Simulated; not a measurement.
Computed results, one entry a study.

```json
{"subject": "Stretching the linear Tc chain", "lattice_ang": [[7.5, 0.0, 0.0], [0.0, 7.5, 0.0], [0.0, 0.0, 2.1318]], "atoms": [["Tc", 0.5, 0.5, 0.0]], "method": "DFT LDA, plane waves, PAW; relaxation of a chain's period (and 1 further level or step)", "program": "unnamed code", "settings_of_one_run": "cutoff 500 eV, 1×1×30 k-mesh, Fermi-Dirac occupations, smearing width 0.05 eV, collinear spin, starting moments 2 μB", "cost": "11 runs, 3.7 min in all on 4 threads of Arm Neoverse V1, shared host (the runs of this entry)", "notes": "Values taken over the cell’s volume include its vacuum. The program’s warnings: seeded moment not kept. No search over magnetic orders was made; another may lie lower. For the perfect chain only parallel moments were started; its antiparallel and spiral orders were not tested. The lead’s cell of one atom keeps the chain straight and evenly spaced; a zigzag or dimerised form may lie lower.", "results": {"relaxed_cell_length": "2.132 Å", "conductance_at_period_x_0p88": "6.00 G₀", "conductance_at_period_x_1p0": "6.00 G₀", "conductance_at_period_x_1p13": "5.00 G₀", "conductance_at_period_x_1p3": "3.49 G₀", "absolute_moment_at_period_x_0p88": "0 μB", "absolute_moment_at_period_x_1p0": "0 μB", "absolute_moment_at_period_x_1p3": "3.74 μB"}}
```

[Logs are printed without paths, hosts, clocks, repeated set-up lines and the standing remarks that a program may print on its own settings, such as how far it seeks lower states.]

[Hosts, paths, dates, database ids (printed as entryN), source tags and the programs' standing remarks are cut or masked in the printed files.]
